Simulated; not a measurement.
# HgO (model cell, started as CsCl type): phonons and vibrational spectra

Task: relax HgO (model cell, started as CsCl type), then find its harmonic phonons.

Main program and level: unnamed code; DFT PBEsol, scalar-relativistic, plane waves, PAW.

Report form: the programs' logs are mostly left out.

The structure was built from a prototype and need not be the compound's stable phase.

**1. Starting point**

Symmetry: Pm-3m, No. 221, cubic system. The conventional cell has a = 2.906 Å, b = 2.906 Å, c = 2.906 Å, α = 90.00°, β = 90.00°, γ = 90.00°. Nearest to Hg lie 8 O at 2.52 Å. Nearest to O lie 8 Hg at 2.52 Å. Farther neighbours and most contacts between anions are not listed.

**2. Coarse relaxation**

A rough relaxation comes first, because large forces or stress need no tight tolerances yet.

input.yaml reads:

```yaml
crystal:
  lattice:
    - [2.90615, 0.0, 0.0]
    - [0.0, 2.90615, 0.0]
    - [0.0, 0.0, 2.90615]
  atoms:
    - { symbol: Hg, position: [0.0, 0.0, 0.0] }
    - { symbol: O, position: [0.5, 0.5, 0.5] }
kpoints:
  mp_grid: { grid: [8, 8, 8] }
hamiltonian:
  xc: pbesol
scf:
  occupations: { method: gaussian, width: 0.1 }
output:
  forces: true
  stress: true
  eigenvalues: true
relax:
  adjacent_minimum: "off"
  f_tol: 0.05
  max_steps: 80
  cell: { stress_tol: 0.5 }
```

Command:

```sh
> dft run input.yaml --threads 4 --pin off --max-ram 7168MiB --backend cpu --events-out ev --progress --plain --runs-dir out
```

Elapsed: 1.2 s, on 4 threads of Intel Xeon 6975P-C (Granite Rapids), shared host; peak memory 0.34 GiB.

The steps of the relaxation:

```
step  energy less that of the first step (eV)  largest force component (eV/Å)  pressure (GPa)  volume (Å³)
   1                                   0.0000                          0.0000            9.84        24.54
   2                                  -0.0163                          0.0000           -5.34        26.92
   3                                  -0.0358                          0.0000           -0.57        26.03
   4                                  -0.0362                          0.0000            0.04        25.93
  5*                                  -0.0421                          0.0000            0.42        25.93
```

Relaxation steps marked * repeat the geometry before them on a plane-wave basis chosen anew for their cell, so energy and pressure can jump there.

The run keeps the 48 symmetry operations that it works with, so distortions that break them were not tested.

```csv
"conventional cell, symmetrised",before,after,change
a (Å),2.906,2.960,+1.8 %
b (Å),2.906,2.960,+1.8 %
c (Å),2.906,2.960,+1.8 %
volume (Å³/atom),12.27,12.97,+5.7 %
```

The relaxed structure:

```
Hg O
1.0
     2.95991    0.00000    0.00000
     0.00000    2.95991    0.00000
     0.00000    0.00000    2.95991
Hg O
1 1
Cartesian
  0.0000 0.0000 0.0000
  1.4800 1.4800 1.4800
```

Numbers from this step:

```yaml
pressure: 0.4153 GPa
volume_per_atom: 12.97 Å³
gap_on_the_k_mesh: 0 eV
```

In this step the volume went from 12.27 to 12.97 Å³/atom.

**3. Bringing the structure to rest**

Harmonic phonons are second derivatives at a point where the forces vanish, and they are wanted at zero stress, so atoms and cell are relaxed first.

input.yaml, the sections that differ from step 2:

```yaml
crystal:
  lattice:
    - [2.959906114, 0.0, 0.0]
    - [0.0, 2.959906114, 0.0]
    - [0.0, 0.0, 2.959906114]
  atoms:
    - { symbol: Hg, position: [0.0, 0.0, 0.0] }
    - { symbol: O, position: [0.5, 0.5, 0.5] }
kpoints:
  mp_grid: { grid: [12, 12, 12] }
relax:
  adjacent_minimum: "off"
  f_tol: 0.005
  max_steps: 80
  cell: { stress_tol: 0.05 }
# hamiltonian, scf, output: as in step 2
```

Elapsed: 1.6 s, on 4 threads; peak memory 0.39 GiB.

Little changed from the start: no atom moved by 0.005 Å and no cell edge by 0.1 %.

Numbers from this step:

- pressure: 0.01499 GPa
- volume per atom: 13.00 Å³

In this step the volume went from 12.97 to 13.00 Å³/atom.

**4. Relaxing to small forces for the phonons**

Phonons need a cell at rest on their own settings, so the relaxation is repeated with tight tolerances on forces and stress on the k mesh and occupations of the first response run.

input.yaml, the sections that differ from step 3:

```yaml
crystal:
  lattice:
    - [2.9627927501, 0.0, 0.0]
    - [0.0, 2.9627927501, 0.0]
    - [0.0, 0.0, 2.9627927501]
  atoms:
    - { symbol: Hg, position: [0.0, 0.0, 0.0] }
    - { symbol: O, position: [0.5, 0.5, 0.5] }
scf:
  occupations: { method: methfessel_paxton, width: 0.15 }
relax:
  adjacent_minimum: "off"
  f_tol: 0.001
  max_steps: 60
  cell: { stress_tol: 0.01 }
# kpoints, hamiltonian, output: as in step 3
```

Wall time 1.6 s (4 threads); peak memory 0.39 GiB; 4.8 s of CPU time.

Little changed from the start: no atom moved by 0.005 Å and no cell edge by 0.1 %.

This step gave:

```
pressure        : 1.40e-5 GPa
volume per atom : 13.01 Å³
```

The forces vanish by symmetry and the pressure is 0.000 GPa, within the tolerances set. The cell now holds 13.01 Å³/atom.

**5. Linear response at the zone centre**

The zone centre comes first: it holds the modes that light can see, as far as symmetry allows. No field response is asked, since the mesh shows no gap.

input.yaml, the sections that differ from step 4:

```yaml
crystal:
  lattice:
    - [2.9628821257, 0.0, 0.0]
    - [0.0, 2.9628821257, 0.0]
    - [0.0, 0.0, 2.9628821257]
  atoms:
    - { symbol: Hg, position: [0.0, 0.0, 0.0] }
    - { symbol: O, position: [0.5, 0.5, 0.5] }
output:
  eigenvalues: true
phonons:
  method: dfpt
# kpoints, hamiltonian, scf: as in step 4
# relax: removed
```

Run time: 3.5 s. Hardware: 4 threads; peak memory 0.57 GiB.

This step gave:

- sum-rule residual before enforcement: 5.90e-5 eV/Å²
- point group: m-3m
- highest optical mode at the zone centre (no LO-TO term): 84.46 cm⁻¹
- lowest optical zone-centre mode: 84.46 cm⁻¹

Patterns of degenerate modes are one choice out of their space. The modes at Γ (shares of kinetic energy by element, %):

```
mode  frequency (cm⁻¹)  symmetry  Hg %  O %
   1               0.0  acoustic    93    7
   2               0.0  acoustic    93    7
   3               0.0  acoustic    93    7
   4              84.5       T1u     7   93
   5              84.5       T1u     7   93
   6              84.5       T1u     7   93
```

Displacements in mode 6 (84.5 cm⁻¹), the largest set to 1:
```
Hg1  0.00  0.00 -0.08
O2   0.00  0.00  1.00
```

Before it was imposed, the acoustic sum rule was missed by 5.9e-5 eV/Å². Small misses are needed for a sound result but don't prove that mesh and cutoff are converged. The lowest optical mode is real, 84.5 cm⁻¹.

**6. Response at finite wavevector**

Stability and thermal properties need the whole zone. Linear response on a 4×4×4 q mesh gives force constants as far as a supercell of that size would.

input.yaml: that of step 5 with these lines changed.

```diff
@@ -18 +18,8 @@
   method: dfpt
+  qmesh: [4, 4, 4]
+  temperatures: { t_max: 1000, t_step: 50 }
+  qpath:
+    path:
+      - [[0.0, 0.0, 0.0], [0.0, 0.5, 0.0], [0.5, 0.5, 0.0], [0.0, 0.0, 0.0], [0.5, 0.5, 0.5], [0.0, 0.5, 0.0]]
+      - [[0.5, 0.5, 0.5], [0.5, 0.5, 0.0]]
+    npoints: 10
```

It took 95 s on 4 threads; peak memory 1.3 GiB; 5.9 min of CPU time.

This step gave:

```
sum-rule residual before enforcement                    : 6.35e-5 eV/Å²
lowest frequency on the path                            : -241.4 cm⁻¹
highest frequency on the path or at a solved wavevector : 371.1 cm⁻¹
lowest mode on the q mesh (acoustic modes at Γ apart)   : -240.4 cm⁻¹
```

Frequencies (cm⁻¹) solved at each irreducible wavevector; negative means imaginary. Frequencies by wavevector, by row:

| q in reciprocal lattice units | star | mode 1 | mode 2 | mode 3 | mode 4 | mode 5 | mode 6 |
| --- | --- | --- | --- | --- | --- | --- | --- |
| 0 0 0 | 1 | 0 | 0 | 0 | 84.5 | 84.5 | 84.5 |
| 0 0 0.25 | 6 | -145.8 | -145.8 | 8.6 | 8.6 | 99.9 | 309.3 |
| 0 0 -0.5 | 3 | -232.4 | -232.4 | -20.9 | -20.9 | 140 | 371.1 |
| 0 0.25 0.25 | 12 | -196.5 | -29.9 | 70.6 | 94.9 | 230.1 | 282.2 |
| 0 0.25 -0.5 | 12 | -240.4 | -43 | 70.8 | 118.2 | 188.8 | 342.1 |
| 0 -0.5 -0.5 | 3 | -240.4 | -56 | 97.4 | 97.4 | 304.7 | 304.7 |
| 0.25 0.25 0.25 | 8 | 66.8 | 66.8 | 87 | 157.1 | 157.1 | 267 |
| 0.25 0.25 -0.5 | 12 | -88.7 | 63 | 67.3 | 106.3 | 172.7 | 310.9 |
| 0.25 -0.5 -0.5 | 6 | -116.2 | 59.1 | 97.3 | 97.3 | 260.4 | 260.4 |
| -0.5 -0.5 -0.5 | 1 | 98 | 98 | 98 | 190.9 | 190.9 | 190.9 |

Interpolated from a 4×4×4 q mesh. The phonon branches at the labelled points (cm⁻¹):

```csv
point,branch 1,branch 2,branch 3,branch 4,branch 5,branch 6
Γ,0,0,0,84,84,84
halfway,-146,-146,9,9,100,309
X,-232,-232,-21,-21,140,371
halfway,-240,-43,71,118,189,342
M,-240,-56,97,97,305,305
halfway,-196,-30,71,95,230,282
Γ,0,0,0,84,84,84
halfway,67,67,87,157,157,267
R,98,98,98,191,191,191
halfway,-89,63,67,106,173,311
X,-232,-232,-21,-21,140,371
jump to R,98,98,98,191,191,191
halfway,-116,59,97,97,260,260
M,-240,-56,97,97,305,305
```

Tetrahedra on a 24×24×24 mesh, mean over bins of 5 cm-1. Interpolated from a 4×4×4 q mesh. The phonon density of states by wavenumber; read off at these points:

wavenumber (cm⁻¹), phonon density of states (1/cm⁻¹/cell) and a bar:
```
   -225.0     0.0090 ####
   -200.0     0.0070 ###
   -175.0     0.0059 ##
   -150.0     0.0050 ##
   -125.0     0.0040 #
   -100.0     0.0032 
    -75.0     0.0026 
    -50.0     0.0079 ###
    -37.5     0.0117 ######
    -25.0     0.0106 #####
      0.0     0.0076 ###
     25.0     0.0127 #######
     50.0     0.0174 ##########
     75.0     0.0254 ###############
    100.0     0.0487 ##############################
    125.0     0.0127 #######
    150.0     0.0041 #
    175.0     0.0047 #
    200.0     0.0084 ####
    225.0     0.0069 ###
    250.0     0.0073 ###
    275.0     0.0102 #####
    300.0     0.0131 #######
    307.5     0.0143 ########
    325.0     0.0088 ####
    350.0     0.0060 ##
```

The partial phonon density of states has structure finer than the step of the table below, so its rows give means over 20 cm⁻¹, whole bins alone (the curve runs from -251 to 392 cm⁻¹). Peaks (cm⁻¹: height): Hg -32.7: 0.0110, 96.7: 0.0432; O -230.9: 0.00902, -77.2: 0.00375, 201.9: 0.00852, 303.0: 0.0134.

Phonopy on the run's constants, 19x19x19 mesh, Gaussian sigma 4.6 cm-1. Interpolated from a 4×4×4 q mesh. Table of partial phonon density of states by wavenumber; means over each step; values in 1/cm⁻¹/cell:

| wavenumber (cm⁻¹) | Hg | O |
| --- | --- | --- |
| -240 | 0 | 0.00515 |
| -220 | 0 | 0.00847 |
| -200 | 0 | 0.00684 |
| -180 | 5.0e-8 | 0.00629 |
| -160 | 9.0e-6 | 0.00544 |
| -140 | 1.4e-5 | 0.00445 |
| -120 | 2.7e-5 | 0.00358 |
| -100 | 4.3e-5 | 0.00337 |
| -80 | 1.1e-4 | 0.00303 |
| -60 | 0.00177 | 0.00223 |
| -40 | 0.00912 | 0.00161 |
| -20 | 0.00977 | 4.8e-4 |
| 0 | 0.00424 | 1.2e-4 |
| 20 | 0.0111 | 9.6e-4 |
| 40 | 0.0154 | 1.0e-3 |
| 60 | 0.0199 | 0.00132 |
| 80 | 0.0256 | 0.00251 |
| 100 | 0.0365 | 0.00315 |
| 120 | 0.0127 | 0.00349 |
| 140 | 0.00253 | 0.00402 |
| 160 | 1.1e-4 | 0.00378 |
| 180 | 1.2e-4 | 0.00476 |
| 200 | 1.4e-4 | 0.00741 |
| 220 | 1.3e-4 | 0.00725 |
| 240 | 8.8e-5 | 0.00627 |
| 260 | 1.1e-4 | 0.00847 |
| 280 | 1.0e-4 | 0.0105 |
| 300 | 1.1e-4 | 0.0125 |
| 320 | 6.5e-5 | 0.00972 |
| 340 | 3.7e-5 | 0.00716 |
| 360 | 1.6e-5 | 0.00430 |
| 380 | 4.2e-7 | 3.7e-4 |

Second derivatives of the energy by pair, one row for each kind of neighbour of each atom listed. Each entry sums the pair over the periodic images of the supercell that the q mesh stands for, and in a polar crystal it holds the long-range dipole part too. Force constants by pair, by row:

| atom | neighbour | distance (Å) | third of the trace (eV/Å²) | along the pair's line (eV/Å²) |
| --- | --- | --- | --- | --- |
| Hg1 | itself | 0 | 4.386 | – |
| Hg1 | O | 2.566 | -0.1844 | -0.5026 |
| Hg1 | Hg | 2.963 | -0.4 | -2.455 |
| Hg1 | Hg | 4.19 | -0.0274 | -0.2818 |
| Hg1 | O | 4.913 | 0.0327 | 0.186 |
| Hg1 | Hg | 5.132 | -0.1014 | -0.2819 |
| Hg1 | Hg | 5.926 | 0.002 | -0.1418 |
| Hg1 | O | 6.457 | 0.0109 | 0.0397 |
| Hg1 | Hg | 6.625 | -0.0017 | -0.0392 |
| O2 | itself | 0 | 1.909 | – |
| O2 | Hg | 2.566 | -0.1844 | -0.5026 |
| O2 | O | 2.963 | -0.1711 | -1.936 |
| O2 | O | 4.19 | -0.0177 | -0.2905 |
| O2 | Hg | 4.913 | 0.0327 | 0.186 |
| O2 | O | 5.132 | 0.0599 | 0.0956 |
| O2 | O | 5.926 | -0.147 | -0.3517 |
| O2 | Hg | 6.457 | 0.0109 | 0.0397 |
| O2 | O | 6.625 | -0.0264 | -0.0675 |

Symmetry leaves 10 wavevectors to solve. The lowest mode among them, the acoustic zeros apart, lies at q = (0, -0.5, -0.5) and is imaginary, 240.4i cm⁻¹, so the energy falls along it.

**7. Another isotope**

An isotope changes the mass and not the force constants, so no new electronic calculation is needed; the shifts show which modes move this element.

The same force constants with the mass of O changed from 15.999 to 17.999 u (phonopy, no LO-TO term). Both lists are sorted by frequency; levels can cross, so a row need not hold one and the same mode. Modes under 3 cm⁻¹ are left out. Isotope shifts, by row:

```csv
q,rank,natural mass (cm⁻¹),changed mass (cm⁻¹)
0 0 0,4,84.46,80
0 0 0,5,84.46,80
0 0 0,6,84.46,80
0 0 0.25,1,-145.8,-137.5
0 0 0.25,2,-145.8,-137.5
0 0 0.25,3,8.6,8.6
0 0 0.25,4,8.6,8.6
0 0 0.25,5,99.92,99.8
0 0 0.25,6,309.3,292
0 0 -0.5,1,-232.4,-219.2
0 0 -0.5,2,-232.4,-219.2
0 0 -0.5,3,-20.95,-20.95
0 0 -0.5,4,-20.95,-20.95
0 0 -0.5,5,140,140
0 0 -0.5,6,371.1,349.9
0 0.25 0.25,1,-196.5,-185.3
0 0.25 0.25,2,-29.94,-29.94
0 0.25 0.25,3,70.61,70.54
0 0.25 0.25,4,94.86,94.82
0 0.25 0.25,5,230.1,217.2
0 0.25 0.25,6,282.2,266.2
```

A mode of this element alone would shift by -5.72 %. The highest zone-centre frequency without the field goes from 84.5 to 80.0 cm⁻¹ (-5.3 %). The product of the frequency ratios over all optical modes at Γ is 0.850; the product rule, (m/m′)^(3k/2) (M′/M)^(3/2) with k = 1 such atoms and M the mass of the cell, gives 0.850.

**8. What came out**

* space group after relaxation (within 0.01 Å): Pm-3m
* volume per atom: 13.0 Å³
* electronic character: no gap on this mesh
* highest optical mode at the zone centre (no LO-TO term): 84.5 cm⁻¹
* lowest optical zone-centre mode: 84.5 cm⁻¹
* lowest mode on the q mesh (acoustic modes at Γ apart): -240 cm⁻¹
* highest frequency on the path or at a solved wavevector: 371 cm⁻¹
* imaginary modes on the 4×4×4 q mesh: yes

**Reading.** Modes are clearly imaginary (beyond 10i cm⁻¹) at 7 of the 10 irreducible wavevectors, most at q = (0, -0.5, -0.5) (240.4i cm⁻¹), so this structure is not a minimum of the energy. The optical modes at Γ form one degenerate level at 84 cm⁻¹. The highest mode in this list at Γ, 84.5 cm⁻¹, is mostly motion of O (93 % of the kinetic energy). With no gap, or one that is small against the smearing, the frequencies hang on the k mesh and the smearing, most of all near Kohn anomalies. Spin-orbit coupling is left out, which can matter for the heavy elements here. The starting cell was built on a prototype and not taken from a measurement, so the phase need not exist. These are harmonic frequencies at zero temperature: anharmonic shifts, linewidths and thermal expansion are left out.

[Logs are printed without paths, hosts, clocks, repeated set-up lines and the standing remarks that a program may print on its own settings, such as how far it seeks lower states.]

[Hosts, paths, dates, database ids (printed as entryN), source tags and the programs' standing remarks are cut or masked in the printed files.]
